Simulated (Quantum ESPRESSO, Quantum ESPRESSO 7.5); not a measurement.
## Ga2Se2, 2 layers, AA' stacking against a metal electrode: a series in the charge of the slab

Wanted: a table for Ga2Se2, 2 layers, AA' stacking against a metal electrode against the charge of the slab, and what can be fitted to it.

Method: plane-wave DFT, PBE, GBRV ultrasoft pseudopotentials (geometry by pw.x at PBE-D3(BJ), GBRV ultrasoft), in Quantum ESPRESSO 7.5.

### Step 1. Starting point

The cell holds 8 atoms: 4 Se and 4 Ga. Cell: a = 3.822 Å, b = 3.822 Å, c = 28.338 Å, α = 90.0°, β = 90.0°, γ = 120.0°. It derives from Ga2Se2. Vacuum lies along c.

Set-up: The slab is relaxed neutral under PBE-D3(BJ), then held. ESM with bc3: vacuum below and a metal electrode about 6 Å above the top atoms. Fermi-Dirac smearing of 0.004 Ry and a dense mesh. Charges are set per cell from the starting area.

Members 2, 3, 4.5, 6, 7 and 8 took the same steps and show in the table alone.

### Step 2. Variable-cell relaxation of the reference

What the set-up leaves free in this member is relaxed.

Contents of ref.relax.in:

```
&control
  prefix = 'ref.relax'
  outdir = './out'
  pseudo_dir = './pseudo'
  nstep = 80
  forc_conv_thr = 0.0004
  calculation = 'vc-relax'
  etot_conv_thr = 1e-06
/
&system
  ibrav = 0
  nat = 8
  ntyp = 2
  ecutwfc = 50
  ecutrho = 250
  vdw_corr = 'grimme-d3'
  dftd3_version = 4
  occupations = 'smearing'
  smearing = 'fd'
  degauss = 0.004
/
&electrons
  conv_thr = 1e-09
  mixing_beta = 0.4
  electron_maxstep = 120
  mixing_mode = 'plain'
/
&ions
/
&cell
  cell_dofree = '2Dxy'
  press_conv_thr = 0.3
/
ATOMIC_SPECIES
  Se  78.9710  se_pbe_v1.uspp.F.UPF
  Ga  69.7230  ga_pbe_v1.4.uspp.F.UPF
CELL_PARAMETERS angstrom
  3.82200000000000 0.00000000000000 0.00000000000000
  -1.91100000000000 3.30994909326412 0.00000000000000
  0.00000000000000 0.00000000000000 28.33820995255048
ATOMIC_POSITIONS crystal
  Se  0.333333333300 0.666666666700 0.282304352088
  Ga  0.000000000000 0.000000000000 0.319870327142
  Ga  0.000000000000 0.000000000000 0.405973154529
  Se  0.333333333300 0.666666666700 0.443539129582
  Se  0.000000000000 0.000000000000 0.556460870418
  Ga  0.333333333300 0.666666666700 0.594026845471
  Ga  0.333333333300 0.666666666700 0.680129672858
  Se  0.000000000000 0.000000000000 0.717695647912
K_POINTS automatic
  12 12 1 0 0 0
```

Command:

```console
$ OMP_NUM_THREADS=1 mpirun -n 4 pw.x -nk 4 -in ref.relax.in > ref.relax.out
```

The log of the run:

```text
Program PWSCF v.7.5 starts
[citation notice left out]

     Parallel version (MPI & OpenMP), running on       4 processor cores
     Number of MPI processes:                 4
     Threads/MPI process:                     1

     MPI processes distributed on     1 nodes
[...]
Current dimensions of program PWSCF are:
     Max number of different atomic species (ntypx) = 10
     Max number of k-points (npk) =  40000
     Max angular momentum in pseudopotentials (lmaxx) =  4
     Message from routine setup:
     using ibrav=0 with symmetry is DISCOURAGED, use correct ibrav instead

     K-points division:     npool     =       4
     Subspace diagonalization in iterative solution of the eigenvalue problem:
     a serial algorithm will be used

     G-vector sticks info
     --------------------
     sticks:   dense  smooth     PW     G-vecs:    dense   smooth      PW
     Sum         913     721    211               161573   115489   18329

     Using Slab Decomposition

     bravais-lattice index     =            0
     lattice parameter (alat)  =       7.2225  a.u.
     unit-cell volume          =    2419.2515 (a.u.)^3
     number of atoms/cell      =            8
     number of atomic types    =            2
     number of electrons       =       100.00
     number of Kohn-Sham states=           60
     kinetic-energy cutoff     =      50.0000  Ry
     charge density cutoff     =     250.0000  Ry
     scf convergence threshold =      1.0E-09
     mixing beta               =       0.4000
     number of iterations used =            8  plain     mixing
     energy convergence thresh.=      1.0E-06
     force convergence thresh. =      4.0E-04
     press convergence thresh. =      3.0E-01
     Exchange-correlation=  SLA  PW   PBX  PBC
                           (   1   4   3   4   0   0   0)
     nstep                     =           80

     celldm(1)=   7.222533  celldm(2)=   0.000000  celldm(3)=   0.000000
     celldm(4)=   0.000000  celldm(5)=   0.000000  celldm(6)=   0.000000

     crystal axes: (cart. coord. in units of alat)
               a(1) = (   1.000000   0.000000   0.000000 )
               a(2) = (  -0.500000   0.866025   0.000000 )
               a(3) = (   0.000000   0.000000   7.414498 )

     reciprocal axes: (cart. coord. in units 2 pi/alat)
               b(1) = (  1.000000  0.577350 -0.000000 )
               b(2) = (  0.000000  1.154701  0.000000 )
               b(3) = (  0.000000 -0.000000  0.134871 )

     PseudoPot. # 1 for Se read from file:
     ./pseudo/se_pbe_v1.uspp.F.UPF
     Pseudo is Ultrasoft + core correction, Zval =  6.0
     Generated by new atomic code, or converted to UPF format
     Using radial grid of  877 points,  6 beta functions with:
                l(1) =   0
                l(2) =   0
                l(3) =   1
                l(4) =   1
                l(5) =   2
                l(6) =   2
     Q(r) pseudized with  8 coefficients,  rinner =    1.300   1.300   1.300
                                                       1.300   1.300

     PseudoPot. # 2 for Ga read from file:
     ./pseudo/ga_pbe_v1.4.uspp.F.UPF
     Pseudo is Ultrasoft + core correction, Zval = 19.0
     Generated by new atomic code, or converted to UPF format
     Using radial grid of  871 points,  6 beta functions with:
                l(1) =   0
                l(2) =   0
                l(3) =   1
                l(4) =   1
                l(5) =   2
                l(6) =   2
     Q(r) pseudized with  8 coefficients,  rinner =    1.250   1.250   1.250
                                                       1.250   1.250

     atomic species   valence    mass     pseudopotential
     Se                6.00    78.97100     Se( 1.00)
     Ga               19.00    69.72300     Ga( 1.00)

     12 Sym. Ops., with inversion, found ( 6 have fractional translation)

   Cartesian axes

     site n.     atom                  positions (alat units)
         1        Se     tau(   1) = (  -0.0000000   0.5773503   2.0931450  )
         2        Ga     tau(   2) = (   0.0000000   0.0000000   2.3716778  )
         3        Ga     tau(   3) = (   0.0000000   0.0000000   3.0100870  )
         4        Se     tau(   4) = (  -0.0000000   0.5773503   3.2886198  )
         5        Se     tau(   5) = (   0.0000000   0.0000000   4.1258778  )
         6        Ga     tau(   6) = (  -0.0000000   0.5773503   4.4044106  )
         7        Ga     tau(   7) = (  -0.0000000   0.5773503   5.0428198  )
         8        Se     tau(   8) = (   0.0000000   0.0000000   5.3213527  )

     --------------------------------------------
     DFT-D3 Dispersion Correction (3-body terms):
     --------------------------------------------
       Reference C6 values for interpolation:

         atom   Coordination number   C6
         Ga         0.000           967.50
         Ga         0.960           843.30
         Ga         1.931           515.75
         Ga         2.923           344.63
         Se         0.000           427.35
         Se         0.990           427.57
         Se         1.981           421.05

       Values used:

         atom   Coordination number  R0_AB[au]  C6      C8
         Se         3.094            3.332    421.05  29958.36
         Ga         4.124            3.740    344.63  38742.77
         Ga         4.136            3.740    344.63  38742.76
         Se         3.166            3.332    421.05  29958.36
         Se         3.166            3.332    421.05  29958.36
         Ga         4.136            3.740    344.63  38742.76
         Ga         4.124            3.740    344.63  38742.77
         Se         3.094            3.332    421.05  29958.36

         Molecular C6 ( Ry / a.u.^6 ) =     24413.66

     number of k points=    19  Fermi-Dirac smearing, width (Ry)=  0.0040
                       cart. coord. in units 2pi/alat
        k(    1) = (   0.0000000   0.0000000   0.0000000), wk =   0.0138889
        k(    2) = (   0.0000000   0.0962250   0.0000000), wk =   0.0833333
        k(    3) = (   0.0000000   0.1924501   0.0000000), wk =   0.0833333
        k(    4) = (   0.0000000   0.2886751   0.0000000), wk =   0.0833333
        k(    5) = (   0.0000000   0.3849002   0.0000000), wk =   0.0833333
        k(    6) = (   0.0000000   0.4811252   0.0000000), wk =   0.0833333
        k(    7) = (   0.0000000  -0.5773503   0.0000000), wk =   0.0416667
        k(    8) = (   0.0833333   0.1443376   0.0000000), wk =   0.0833333
        k(    9) = (   0.0833333   0.2405626   0.0000000), wk =   0.1666667
[...]
Energy error            =      3.9E-03 Ry
     Gradient error          =      2.0E-02 Ry/Bohr
     Cell gradient error     =      2.9E-01 kbar

     number of scf cycles    =   2
     number of bfgs steps    =   1

     enthalpy           old  =   -1836.2599295527 Ry
     enthalpy           new  =   -1836.2638556822 Ry

     CASE: enthalpy          _new < enthalpy          _old

     new trust radius        =       0.0299911610 bohr
     new conv_thr            =       0.0000000005 Ry

     new unit-cell volume =   2422.74786 a.u.^3 (   359.01419 Ang^3 )
     density =      2.75100 g/cm^3

CELL_PARAMETERS (angstrom)
   3.824760854   0.000000000   0.000000000
  -1.912380427   3.312340063   0.000000000
   0.000000000   0.000000000  28.338209953

ATOMIC_POSITIONS (crystal)
Se               0.3333333333        0.6666666667        0.2812351776
Ga               0.0000000000        0.0000000000        0.3205793698
Ga              -0.0000000000        0.0000000000        0.4052816070
Se               0.3333333333        0.6666666667        0.4445555103
Se              -0.0000000000       -0.0000000000        0.5554444897
Ga               0.3333333333        0.6666666667        0.5947183930
Ga               0.3333333333        0.6666666667        0.6794206302
Se               0.0000000000        0.0000000000        0.7187648224

[...]
NEW-OLD atomic charge density approx. for the potential
     New effective cutoffs (rho, wfc):  249.92   49.99

     negative rho (up, down):  2.017E-04 0.000E+00

     total cpu time spent up to now is      285.7 secs

     per-process dynamical memory:   229.6 Mb

     Self-consistent Calculation

     iteration #  1     ecut=    50.00 Ry     beta= 0.40
     Davidson diagonalization with overlap
     ethr =  1.00E-06,  avg # of iterations =  7.9

     negative rho (up, down):  1.869E-04 0.000E+00

     total cpu time spent up to now is      305.5 secs

     total energy              =   -1836.26581133 Ry
     estimated scf accuracy    <       0.00020005 Ry

[...]
iteration #  9     ecut=    50.00 Ry     beta= 0.40
[...]
negative rho (up, down):  1.817E-04 0.000E+00

[...]
End of self-consistent calculation

[...]
the Fermi energy is     1.7400 ev

!    total energy              =   -1836.26589629 Ry
     estimated scf accuracy    <          2.0E-10 Ry
     smearing contrib. (-TS)   =      -0.00000016 Ry
     internal energy E=F+TS    =   -1836.26589613 Ry

     The total energy is F=E-TS. E is the sum of the following terms:
     one-electron contribution =   -7656.01934377 Ry
     hartree contribution      =    3839.88886088 Ry
     xc contribution           =    -312.99105975 Ry
     ewald contribution        =    2292.99934707 Ry
     DFT-D3 Dispersion         =      -0.14370056 Ry

     convergence has been achieved in   9 iterations

     negative rho (up, down):  1.817E-04 0.000E+00

     Forces acting on atoms (cartesian axes, Ry/au):

     atom    1 type  1   force =     0.00000000   -0.00000000   -0.01292605
     atom    2 type  2   force =     0.00000000   -0.00000000   -0.00198297
     atom    3 type  2   force =     0.00000000    0.00000000    0.00178039
     atom    4 type  1   force =     0.00000000    0.00000000    0.01181694
     atom    5 type  1   force =     0.00000000   -0.00000000   -0.01181694
     atom    6 type  2   force =     0.00000000    0.00000000   -0.00178039
     atom    7 type  2   force =     0.00000000   -0.00000000    0.00198297
     atom    8 type  1   force =    -0.00000000    0.00000000    0.01292605

     Total force =     0.025053     Total SCF correction =     0.000119

     Computing stress (Cartesian axis) and pressure

     negative rho (up, down):  1.817E-04 0.000E+00
          total   stress  (Ry/bohr**3)                   (kbar)     P=        2.61
  -0.00002275  -0.00000000   0.00000000           -3.35       -0.00        0.00
  -0.00000000  -0.00002275   0.00000000           -0.00       -3.35        0.00
  -0.00000000  -0.00000000   0.00009879           -0.00       -0.00       14.53

     Energy error            =      2.0E-03 Ry
     Gradient error          =      1.3E-02 Ry/Bohr
     Cell gradient error     =      3.3E+00 kbar

     number of scf cycles    =   3
     number of bfgs steps    =   2

     enthalpy           old  =   -1836.2638556822 Ry
     enthalpy           new  =   -1836.2658962890 Ry

     CASE: enthalpy          _new < enthalpy          _old

     new trust radius        =       0.0430703819 bohr
     new conv_thr            =       0.0000000003 Ry

     new unit-cell volume =   2418.25431 a.u.^3 (   358.34832 Ang^3 )
     density =      2.75611 g/cm^3

CELL_PARAMETERS (angstrom)
   3.821212259  -0.000000000   0.000000000
  -1.910606130   3.309266890   0.000000000
   0.000000000   0.000000000  28.338209953

ATOMIC_POSITIONS (crystal)
Se               0.3333333333        0.6666666667        0.2804308972
Ga               0.0000000000       -0.0000000000        0.3207177570
Ga              -0.0000000000        0.0000000000        0.4051410709
Se               0.3333333333        0.6666666667        0.4453025038
Se              -0.0000000000       -0.0000000000        0.5546974962
Ga               0.3333333333        0.6666666667        0.5948589291
Ga               0.3333333333        0.6666666667        0.6792822430
Se               0.0000000000        0.0000000000        0.7195691028

[...]
NEW-OLD atomic charge density approx. for the potential
     New effective cutoffs (rho, wfc):  250.06   50.02

     negative rho (up, down):  2.076E-04 0.000E+00

     total cpu time spent up to now is      402.4 secs

     per-process dynamical memory:   229.6 Mb

[...]
!    total energy              =   -1836.26732029 Ry
[...]
Total force =     0.023735     Total SCF correction =     0.000085
[...]
number of bfgs steps    =   3
[...]
new trust radius        =       0.0394069927 bohr
[...]
!    total energy              =   -1836.26839390 Ry
[...]
!    total energy              =   -1836.27151525 Ry
[...]
Total force =     0.003714     Total SCF correction =     0.000031
[...]
number of bfgs steps    =  20
[...]
new trust radius        =       0.0043868641 bohr
[...]
Self-consistent Calculation

     iteration #  1     ecut=    50.00 Ry     beta= 0.40
     Davidson diagonalization with overlap
     ethr =  1.00E-06,  avg # of iterations =  4.0

     Threshold (ethr) on eigenvalues was too large:
     Diagonalizing with lowered threshold

     Davidson diagonalization with overlap
     ethr =  2.88E-08,  avg # of iterations =  5.0

     negative rho (up, down):  1.866E-04 0.000E+00

     total cpu time spent up to now is     2644.4 secs

     total energy              =   -1836.27151486 Ry
     estimated scf accuracy    <       0.00002841 Ry

[...]
iteration #  8     ecut=    50.00 Ry     beta= 0.40
[...]
negative rho (up, down):  1.860E-04 0.000E+00

[...]
End of self-consistent calculation

          k = 0.0000 0.0000 0.0000 ( 14371 PWs)   bands (ev):

   -92.9582 -92.9582 -92.9582 -92.9582 -92.9454 -92.9454 -92.9454 -92.9454
   -92.9189 -92.9189 -92.8990 -92.8990 -13.5289 -13.5287 -13.3991 -13.3991
   -13.3991 -13.3991 -13.3377 -13.3377 -13.3377 -13.3377 -13.3279 -13.3279
   -13.3279 -13.3279 -13.1937 -13.1888 -13.1881 -13.1881 -13.1881 -13.1881
   -12.5784 -12.4649 -12.3222 -12.2358  -5.4025  -5.2095  -2.8704  -2.3533
     0.1901   0.1901   0.2691   0.2691   0.3123   0.3500   0.3500   0.3963
     0.3963   1.0695   2.6597   3.1889   3.7674   3.8199   5.5537   5.5537
     5.5964   5.5964   6.0556   6.2159
[key lines of the parts left out:]
total energy              =   -1836.27152904 Ry
the Fermi energy is     1.9499 ev
convergence has been achieved in  10 iterations
```

It took 53 min on 4 MPI ranks of Arm Neoverse V1, shared host; peak memory 1.5 GiB; 3.6 h of CPU time.

The steps of the relaxation (22 of 25):

| step | energy less that of the first step (eV) | largest force (eV/Å) | volume (Å³) |
| --- | --- | --- | --- |
| 1 | 0.0000 | 0.7010 | 358.50 |
| 2 | -0.0534 | 0.5031 | 359.01 |
| 3 | -0.0812 | 0.3323 | 359.01 |
| 4 | -0.1006 | 0.2836 | 358.35 |
| 6 | -0.1309 | 0.2770 | 355.03 |
| 7 | -0.1418 | 0.0999 | 352.31 |
| 8 | -0.1435 | 0.0607 | 351.55 |
| 9 | -0.1442 | 0.0792 | 351.06 |
| 10 | -0.1450 | 0.0871 | 350.44 |
| 11 | -0.1457 | 0.0695 | 349.77 |
| 12 | -0.1464 | 0.0477 | 349.03 |
| 14 | -0.1472 | 0.0695 | 348.67 |
| 15 | -0.1479 | 0.0890 | 348.57 |
| 16 | -0.1489 | 0.1075 | 348.49 |
| 17 | -0.1505 | 0.1235 | 348.43 |
| 18 | -0.1526 | 0.1316 | 348.40 |
| 19 | -0.1552 | 0.1224 | 348.44 |
| 20 | -0.1571 | 0.0802 | 348.62 |
| 22 | -0.1578 | 0.0108 | 348.85 |
| 23 | -0.1579 | 0.0016 | 348.89 |
| 24 | -0.1579 | 0.0011 | 348.89 |
| 25 | -0.1538 | 0.0011 | 348.89 |

| cell as run | before | after | change |
| --- | --- | --- | --- |
| a (Å) | 3.822 | 3.770 | -1.3 % |
| b (Å) | 3.822 | 3.770 | -1.3 % |

The atoms that moved most (Å, along periodic axes as changes of fractional coordinates times the final cell, across vacuum about the mean position):

| atom | dx | dy | dz | length |
| --- | --- | --- | --- | --- |
| Se8 | 0.000 | 0.000 | 0.253 | 0.253 |
| Se1 | 0.000 | 0.000 | -0.253 | 0.253 |
| Ga2 | 0.000 | 0.000 | -0.134 | 0.134 |
| Ga7 | 0.000 | 0.000 | 0.134 | 0.134 |
| Ga3 | 0.000 | 0.000 | -0.127 | 0.127 |
| Ga6 | 0.000 | 0.000 | 0.127 | 0.127 |
| Se5 | 0.000 | 0.000 | 0.010 | 0.010 |
| Se4 | 0.000 | 0.000 | -0.010 | 0.010 |

 The last row is no step: it is a fresh SCF in the final cell with a new plane-wave basis, +4 meV from the row before.

This step gave:

| Item | Value |
| --- | --- |
| free energy | -24983.7429 eV |
| Fermi energy | 1.951 eV |

(Continued in part 2 of 3.)

[Logs are printed without paths, hosts, clocks, repeated set-up lines and the standing remarks that a program may print on its own settings, such as how far it seeks lower states.]

[Hosts, paths, dates, database ids (printed as entryN), source tags and the programs' standing remarks are cut or masked in the printed files.]

[Maps of the electrostatic potential energy from the unnamed code leave out the sawtooth potential of an applied field or a dipole correction, so their vacuum need not be flat; planar profiles and work functions include it.]
